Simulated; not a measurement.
# Metal on semiconductor: SiC/GaN/HfN, part 4 of 5

Is SiC/GaN/HfN a contact for electrons or for holes? The semiconductor is SiC zinc blende(111), undoped, with its far face capped by hydrogen, and the metal is HfN rock salt(111), with GaN zinc blende(111) between them (whole bilayers). After relaxation the nearest pair at the metal is N–Ga at 1.88 Å, along the normal. The common net has a side of 3.097 Å, which strains the semiconductor by +0.0 %, the layer between by -3.7 % and the metal by -3.3 %, against typed lattice constants near PBE's. The first steps treat the bulk crystals alone.

PBE DFT, plane waves, PAW files (the session's first sound run).

So far, transmission at the Fermi level (a spin, zone mean): step 5 (T(E) from the semiconductor into the metal, atomic planes …) 4.2e-5. Also channels of the lower lead: step 5 0.0278.

## (6) T(E) from the semiconductor into the metal, atomic planes in the barrier 6, gap between the electrodes 9.79 Å

Level of this step: PBE DFT, plane waves, PAW files; ballistic transmission by layer matching between semi-infinite leads.

System of this step: SiC/GaN/HfN. The cell holds 34 atoms: 7 C, 7 Si, 10 N, 3 Ga, 6 Hf and 1 H. Its edges and angles: a = 3.097 Å, b = 3.097 Å, c = 56.686 Å, α = 90.0°, β = 90.0°, γ = 120.0°. Regions: left electrode, 14 atoms (7 C and 7 Si); barrier, 6 atoms (3 N and 3 Ga); right electrode, 13 atoms (7 N and 6 Hf). Vacuum lies along c.

A thicker layer between them.

The input, input.yaml:

```yaml
crystal:
  lattice:
    - [3.097, 0.0, 0.0]
    - [-1.5485, 2.6820806755, 0.0]
    - [0.0, 0.0, 56.6863032041]
  atoms:
    - { symbol: C, position: [0.66666667, 0.33333333, 0.1428916606] }
    - { symbol: Si, position: [0.0, 0.0, 0.1540426671] }
    - { symbol: C, position: [0.0, 0.0, 0.1874998338] }
    - { symbol: Si, position: [0.33333333, 0.66666667, 0.1986508403] }
    - { symbol: C, position: [0.33333333, 0.66666667, 0.232108007] }
    - { symbol: Si, position: [0.66666667, 0.33333333, 0.2432590135] }
    - { symbol: C, position: [0.66666667, 0.33333333, 0.2767161802] }
    - { symbol: Si, position: [0.0, 0.0, 0.2878671867] }
    - { symbol: C, position: [0.0, 0.0, 0.3213243534] }
    - { symbol: Si, position: [0.33333333, 0.66666667, 0.3324753599] }
    - { symbol: C, position: [0.33333333, 0.66666667, 0.3659325266] }
    - { symbol: Si, position: [0.66666667, 0.33333333, 0.3770835331] }
    - { symbol: C, position: [0.66666667, 0.33333333, 0.4107421161] }
    - { symbol: Si, position: [0.0, 0.0, 0.4213093303] }
    - { symbol: "N", position: [0.0, 0.0, 0.4527989081] }
    - { symbol: Ga, position: [0.33333333, 0.66666667, 0.4665995824] }
    - { symbol: "N", position: [0.33333333, 0.66666667, 0.500092348] }
    - { symbol: Ga, position: [0.66666667, 0.33333333, 0.513765771] }
    - { symbol: "N", position: [0.66666667, 0.33333333, 0.5472704785] }
    - { symbol: Ga, position: [0.0, 0.0, 0.5608893178] }
    - { symbol: "N", position: [0.0, 0.0, 0.5940731656] }
    - { symbol: Hf, position: [0.33333333, 0.66666667, 0.6146119331] }
    - { symbol: "N", position: [0.66666667, 0.33333333, 0.6370237338] }
    - { symbol: Hf, position: [0.0, 0.0, 0.6609726984] }
    - { symbol: "N", position: [0.33333333, 0.66666667, 0.684921663] }
    - { symbol: Hf, position: [0.66666667, 0.33333333, 0.7088706276] }
    - { symbol: "N", position: [0.0, 0.0, 0.7328195922] }
    - { symbol: Hf, position: [0.33333333, 0.66666667, 0.7567685568] }
    - { symbol: "N", position: [0.66666667, 0.33333333, 0.7807175214] }
    - { symbol: Hf, position: [0.0, 0.0, 0.8046664859] }
    - { symbol: "N", position: [0.33333333, 0.66666667, 0.8286154505] }
    - { symbol: Hf, position: [0.66666667, 0.33333333, 0.8525644151] }
    - { symbol: "N", position: [0.0, 0.0, 0.8765133797] }
    - { symbol: H, position: [0.66666667, 0.33333333, 0.1234866203] }
kpoints:
  mp_grid: { grid: [12, 12, 1] }
scf:
  occupations: { method: fermi_dirac, width: 0.1 }
  max_iter: 150
hamiltonian:
  xc: pbe
efield:
  axis: 3
  dipole_correction: true
output:
  transmission:
    kmesh: [18, 18]
    e_range: [-2.5, 2.5]
    de: 0.05
    leads: [[5, 7], [26, 28]]
  dos: { projected: true, e_range: [-6, 5], de: 0.05 }
  write_potential: true
  write_density: true
  volumetric_format: npy
```

Run with:

```sh
dft run input.yaml --threads 4 --pin off --max-ram 16384MiB --backend cpu --events-out ev --progress --plain --runs-dir out
```

Numbers of over 12 decimals in the logs are rounded to 6 here.

The log of the run:

```text
[...]
Crystal: 34 atoms, lattice volume = 470.859 Å³
Basis set: ecut = 420 eV, 9177 PW (Γ)
Bands: 185, of which v1, the nominal top of the filled ones, is band 151 counted from 1 (150 counted from 0)
Symmetry: 6 space group operations
[...]
k-points: 19 of 144 (time reversal used)
[...]
SCF iter   1: F=—  HF=-115764.297796 eV  |F-HF|=—  |Δ(HF+E_count)|=         —  Δρ=1.34e-2  dr2=7.21e1  ethr=1.77e-3  p=-0.154 e·Å  D=-5.91e-2 V/Å  ΔV_dip=3.35 eV  dr2_dipole=1.09e2  V_vac-E_F(+/−)=7.62/4.30 eV  ⟨swp⟩=6.8  Hψ=15222  notcnv=0  defer=259
[...]
SCF iter  18: F=-115763.544147 eV  HF=-115763.544147 eV  |F-HF|=3.06e-8  |Δ(HF+E_count)|=   5.43e-8  Δρ=1.52e-6  dr2=4.01e-8  ethr=3.31e-11  p=-0.251 e·Å  D=-9.65e-2 V/Å  ΔV_dip=5.47 eV  dr2_dipole=4.16e-9  V_vac-E_F(+/−)=8.20/2.73 eV  ⟨swp⟩=18.7  Hψ=18682  notcnv=0
[...]
SCF 1 converged in 18 iterations: F = -115763.544147 eV  dr2 = 4.01e-8
[...]
transmission: 174 of 1702 steps passed
transmission: 342 of 1702 steps passed
[...]
transmission: 1702 of 1702 steps passed
[...]
SCF converged after 18 iterations
Free energy (F): -115763.544147 eV
[...]
Internal energy: -115763.367837 eV  (E = F + TS)
E sigma→0 (E₀):  -115763.455992 eV
Entropy (-TS):   -0.176310 eV (-5.186 meV/atom)
Fermi energy:    10.918356 eV
Dipole field:    D = -0.096577 V/Å  (p = -0.251307 e·Å, saw-weighted, corrected)
Work function:   Φ+ = 8.2071 eV   Φ− = 2.7329 eV
[...]
--- Band table (eV; the first three rows and the last of 19) ---
  k-point 0: bands = [... 147 lower, 10.3979, 10.7614, 10.7614, 11.0900, 11.2683, 11.2683, 11.3321, 11.8417, ... 30 higher]
  k-point 1: bands = [... 147 lower, 10.2601, 10.7084, 10.7568, 10.9798, 11.3496, 11.4245, 11.5309, 11.7342, ... 30 higher]
  k-point 2: bands = [... 147 lower, 9.6988, 10.2203, 10.7500, 10.7674, 11.2925, 11.6653, 11.9493, 12.0605, ... 30 higher]
  k-point 18: bands = [... 147 lower, 10.0632, 10.0658, 11.9627, 12.0240, 12.0715, 12.5259, 12.5926, 12.9028, ... 30 higher]
--- Transmission ---
  basis      : 73 plane waves across, 46 finite elements along
  points     : 37, standing for a mesh of 18 x 18
[...]
channels       : 2.777778e-2 a spin
[...]
slowest decay  : 0.0629 /Å at (0.4444, 0.0556)
[...]
channels       : 1.185185e0 a spin
[...]
slowest decay  : 0.4023 /Å at (0.3333, 0.3333)
  junction   : crystal 0 to crystal 1, 16.95 to 40.35 Å
    transmission   : 6.639710e-6 a spin
[...]
```

It took 3.4 min on 4 threads of Arm Neoverse V2, shared host; peak memory 3.2 GiB.

Numbers from this step:

| Property | Result |
| --- | --- |
| free energy | -115763.5441 eV |
| Fermi energy | 10.92 eV |
| transmission at the Fermi level (a spin, zone mean) | 6.64e-6 |
| potential step in the lower lead | 131.5 meV |
| potential step in the upper lead | 90 meV |

One spin. The transmission, zone mean by energy, zero at the Fermi level:

| energy (eV) | transmission, zone mean |
| --- | --- |
| -2.400 | 1.0e-4 |
| -2.200 | 2.7e-5 |
| -2.000 | 9.2e-6 |
| -1.800 | 0 |
| -1.600 | 0 |
| -1.400 | 0 |
| -1.200 | 0 |
| -1.000 | 0 |
| -0.800 | 0 |
| -0.600 | 0 |
| -0.400 | 0 |
| -0.200 | 0 |
| 0.000 | 6.6e-6 |
| 0.200 | 2.6e-5 |
| 0.400 | 6.3e-5 |
| 0.600 | 1.3e-4 |
| 0.800 | 2.6e-4 |
| 1.000 | 5.2e-4 |
| 1.200 | 0.00113 |
| 1.400 | 0.00286 |
| 1.600 | 0.00997 |
| 1.800 | 0.0237 |
| 2.000 | 0.0485 |
| 2.200 | 0.0913 |
| 2.400 | 0.126 |

One spin. Open channels, zone mean against energy, zero at the Fermi level:

| energy (eV) | lower lead | upper lead |
| --- | --- | --- |
| -2.50 | 0.972 | 0.287 |
| -2.35 | 0.75 | 0.324 |
| -2.25 | 0.620 | 0.324 |
| -2.10 | 0.472 | 0.417 |
| -1.95 | 0.380 | 0.417 |
| -1.80 | 0.287 | 0.491 |
| -1.70 | 0.157 | 0.528 |
| -1.55 | 0.00926 | 0.620 |
| -1.40 | 0 | 0.657 |
| -1.30 | 0 | 0.694 |
| -1.15 | 0 | 0.698 |
| -1.00 | 0 | 0.864 |
| -0.90 | 0 | 0.957 |
| -0.75 | 0 | 0.957 |
| -0.60 | 0 | 1.03 |
| -0.45 | 0 | 1.07 |
| -0.35 | 0 | 1.07 |
| -0.20 | 0 | 1.09 |
| -0.05 | 0.00926 | 1.16 |
| 0.00 | 0.0278 | 1.19 |
| 0.05 | 0.0278 | 1.22 |
| 0.20 | 0.0648 | 1.30 |
| 0.35 | 0.120 | 1.44 |
| 0.45 | 0.139 | 1.52 |
| 0.60 | 0.176 | 1.5 |
| 0.75 | 0.176 | 1.56 |
| 0.90 | 0.231 | 1.61 |
| 1.00 | 0.306 | 1.59 |
| 1.15 | 0.306 | 1.61 |
| 1.30 | 0.343 | 1.52 |
| 1.40 | 0.361 | 1.57 |
| 1.55 | 0.472 | 1.67 |
| 1.70 | 0.528 | 1.67 |
| 1.80 | 0.565 | 1.69 |
| 1.95 | 0.602 | 1.65 |
| 2.10 | 0.639 | 1.69 |
| 2.25 | 0.75 | 1.94 |
| 2.35 | 0.806 | 1.95 |
| 2.50 | 0.898 | 2.21 |

Transmission over k1 and k2. At 0.0000 eV from the Fermi level.

Ten even steps from '0' (0.00 × 1e-4) to '9' (3.21 × 1e-4):
```
060000000600000000
000000000000000000
000000000000000000
000000000000000000
000000000000000000
000000000000000000
000000000000000000
000000000000000000
960000000000000006
000000000000000000
000000000000000000
000000000000000000
000000000000000000
000000000000000000
000000000000000000
000000000000000000
000000000600000006
900000000900000000
```
Columns: k1 (b1) from -0.5 to 0.444; rows upwards: k2 (b2) from -0.5 to 0.444.

Projected DOS an atom over height of the atomic layer and energy from the Fermi level. Layers: H C Si C Si C Si C Si C Si C Si C Si N Ga N Ga N Ga N Hf N Hf N Hf N Hf N Hf N Hf N; projections on atoms miss part of the total, and the computed bands can run out at the top of the range; a column is the mean of 3 neighbouring layers, the last of those left over.

Ten even steps from '0' (0.00 states/eV) to '9' (2.66 states/eV), each cell a mean:
```
000001113230
001110114230
111110112120
011111113220
000011112110
000001011110
000000001110
000000001110
000000001100
000000001001
000000001019
000000000015
000000000014
000000000003
010100020014
121100020000
121211110000
121212220100
121212221120
121212122330
111112134530
111112124420
```
Columns: height of the atomic layer (Å) from 7.94 to 49.7 (not evenly spaced); rows upwards: energy from the Fermi level (eV) from -6 to 5.

The semiconductor's channels close between -1.55 and -0.15 eV. In the worse lead the potential repeats within 132 meV, which the program flags as too much for a lead, so a field runs through the lead, as a polar stacking gives, or the lead is short. At one or more of this run's solves the program warned of density in the dipole ramp over its bound, where dipole, forces and levels can be off.

## (7) The contact's transmission, 36 atoms

System of this step: SiC/GaN/HfN. The cell holds 36 atoms: 7 C, 7 Si, 11 N, 4 Ga, 6 Hf and 1 H. Its edges and angles: a = 3.097 Å, b = 3.097 Å, c = 59.361 Å, α = 90.0°, β = 90.0°, γ = 120.0°. Regions: left electrode, 14 atoms (7 C and 7 Si); barrier, 8 atoms (4 N and 4 Ga); right electrode, 13 atoms (7 N and 6 Hf). Vacuum lies along c.

A thicker layer between them.

The input, input.yaml:

```yaml
crystal:
  lattice:
    - [3.097, 0.0, 0.0]
    - [-1.5485, 2.6820806755, 0.0]
    - [0.0, 0.0, 59.3606570134]
  atoms:
    - { symbol: C, position: [0.66666667, 0.33333333, 0.1364540153] }
    - { symbol: Si, position: [0.0, 0.0, 0.1471026396] }
    - { symbol: C, position: [0.0, 0.0, 0.1790524729] }
    - { symbol: Si, position: [0.33333333, 0.66666667, 0.1897010972] }
    - { symbol: C, position: [0.33333333, 0.66666667, 0.2216509305] }
    - { symbol: Si, position: [0.66666667, 0.33333333, 0.2322995548] }
    - { symbol: C, position: [0.66666667, 0.33333333, 0.2642493881] }
    - { symbol: Si, position: [0.0, 0.0, 0.2748980124] }
    - { symbol: C, position: [0.0, 0.0, 0.3068478457] }
    - { symbol: Si, position: [0.33333333, 0.66666667, 0.31749647] }
    - { symbol: C, position: [0.33333333, 0.66666667, 0.3494463033] }
    - { symbol: Si, position: [0.66666667, 0.33333333, 0.3600949276] }
    - { symbol: C, position: [0.66666667, 0.33333333, 0.3922371029] }
    - { symbol: Si, position: [0.0, 0.0, 0.4023282362] }
    - { symbol: "N", position: [0.0, 0.0, 0.4323991257] }
    - { symbol: Ga, position: [0.33333333, 0.66666667, 0.4455780434] }
    - { symbol: "N", position: [0.33333333, 0.66666667, 0.4775618717] }
    - { symbol: Ga, position: [0.66666667, 0.33333333, 0.490619271] }
    - { symbol: "N", position: [0.66666667, 0.33333333, 0.5226145033] }
    - { symbol: Ga, position: [0.0, 0.0, 0.5356719025] }
    - { symbol: "N", position: [0.0, 0.0, 0.5676671348] }
    - { symbol: Ga, position: [0.33333333, 0.66666667, 0.5806724096] }
    - { symbol: "N", position: [0.33333333, 0.66666667, 0.6123612377] }
    - { symbol: Hf, position: [0.66666667, 0.33333333, 0.6319746797] }
    - { symbol: "N", position: [0.0, 0.0, 0.6533767698] }
    - { symbol: Hf, position: [0.33333333, 0.66666667, 0.6762467705] }
    - { symbol: "N", position: [0.66666667, 0.33333333, 0.6991167712] }
    - { symbol: Hf, position: [0.0, 0.0, 0.721986772] }
    - { symbol: "N", position: [0.33333333, 0.66666667, 0.7448567727] }
    - { symbol: Hf, position: [0.66666667, 0.33333333, 0.7677267734] }
    - { symbol: "N", position: [0.0, 0.0, 0.7905967741] }
    - { symbol: Hf, position: [0.33333333, 0.66666667, 0.8134667748] }
    - { symbol: "N", position: [0.66666667, 0.33333333, 0.8363367755] }
    - { symbol: Hf, position: [0.0, 0.0, 0.8592067762] }
    - { symbol: "N", position: [0.33333333, 0.66666667, 0.8820767769] }
    - { symbol: H, position: [0.66666667, 0.33333333, 0.1179232231] }
kpoints:
  mp_grid: { grid: [12, 12, 1] }
scf:
  occupations: { method: fermi_dirac, width: 0.1 }
  max_iter: 150
hamiltonian:
  xc: pbe
efield:
  axis: 3
  dipole_correction: true
output:
  transmission:
    kmesh: [18, 18]
    e_range: [-2.5, 2.5]
    de: 0.05
    leads: [[5, 7], [28, 30]]
  dos: { projected: true, e_range: [-6, 5], de: 0.05 }
  write_potential: true
  write_density: true
  volumetric_format: npy
```

The log of the run:

```text
[...]
Crystal: 36 atoms, lattice volume = 493.074 Å³
Basis set: ecut = 420 eV, 9583 PW (Γ)
Bands: 196, of which v1, the nominal top of the filled ones, is band 160 counted from 1 (159 counted from 0)
Symmetry: 6 space group operations
[...]
k-points: 19 of 144 (time reversal used)
[...]
SCF iter   1: F=—  HF=-119932.284397 eV  |F-HF|=—  |Δ(HF+E_count)|=         —  Δρ=1.46e-2  dr2=1.29e2  ethr=1.77e-3  p=-0.143 e·Å  D=-5.26e-2 V/Å  ΔV_dip=3.12 eV  dr2_dipole=2.12e2  V_vac-E_F(+/−)=7.51/4.40 eV  ⟨swp⟩=6.9  Hψ=15892  notcnv=0  defer=284
[...]
SCF iter  21: F=-119931.320834 eV  HF=-119931.320835 eV  |F-HF|=1.85e-8  |Δ(HF+E_count)|=   5.70e-8  Δρ=1.86e-6  dr2=3.01e-8  ethr=3.13e-11  p=-0.251 e·Å  D=-9.21e-2 V/Å  ΔV_dip=5.47 eV  dr2_dipole=8.48e-11  V_vac-E_F(+/−)=8.20/2.73 eV  ⟨swp⟩=19.2  Hψ=20314  notcnv=0
[...]
SCF 1 converged in 21 iterations: F = -119931.320834 eV  dr2 = 3.01e-8
[...]
transmission: 196 of 1924 steps passed
transmission: 388 of 1924 steps passed
[...]
transmission: 1924 of 1924 steps passed
[...]
SCF converged after 21 iterations
Free energy (F): -119931.320834 eV
[...]
Internal energy: -119931.142358 eV  (E = F + TS)
E sigma→0 (E₀):  -119931.231596 eV
Entropy (-TS):   -0.178477 eV (-4.958 meV/atom)
Fermi energy:    10.980668 eV
Dipole field:    D = -0.092155 V/Å  (p = -0.251113 e·Å, saw-weighted, corrected)
Work function:   Φ+ = 8.2046 eV   Φ− = 2.7342 eV
[...]
--- Band table (eV; the first three rows and the last of 19) ---
  k-point 0: bands = [... 156 lower, 10.4633, 10.8239, 10.8239, 11.0394, 11.2711, 11.3323, 11.3323, 11.9078, ... 32 higher]
  k-point 1: bands = [... 156 lower, 10.3252, 10.7744, 10.8191, 11.0453, 11.3990, 11.4810, 11.4883, 11.7167, ... 32 higher]
  k-point 2: bands = [... 156 lower, 9.7640, 10.2856, 10.8123, 10.8348, 11.3589, 11.7353, 12.0127, 12.0962, ... 32 higher]
  k-point 18: bands = [... 156 lower, 10.1255, 10.1279, 12.0278, 12.0869, 12.1348, 12.5934, 12.6569, 12.9503, ... 32 higher]
--- Transmission ---
  basis      : 73 plane waves across, 52 finite elements along
  points     : 37, standing for a mesh of 18 x 18
[...]
channels       : 2.777778e-2 a spin
[...]
slowest decay  : 0.0638 /Å at (0.4444, 0.0556)
  crystal 1  : Hf1N1, at the sites [28, 30], period 2.7152 Å, over 14.93 Å; its Hamiltonian steps by up to 464.7 meV: too much for a lead, lay more layers or, if its atoms are ordered, name the step of that order
[...]
channels       : 1.179012e0 a spin
[...]
slowest decay  : 0.4049 /Å at (0.3333, 0.3333)
  junction   : crystal 0 to crystal 1, 16.95 to 45.41 Å
    transmission   : 1.582058e-6 a spin
[...]
```

Wall time 4.1 min (4 threads); peak memory 3.4 GiB.

The run converged, but its result is set aside: the leads' potential steps by 465 meV from one period to the next, far too much for a lead.

(Continued in part 5 of 5.)

[Logs are printed without paths, hosts, clocks, repeated set-up lines and the standing remarks that a program may print on its own settings, such as how far it seeks lower states.]

[Hosts, paths, dates, database ids (printed as entryN), source tags and the programs' standing remarks are cut or masked in the printed files.]
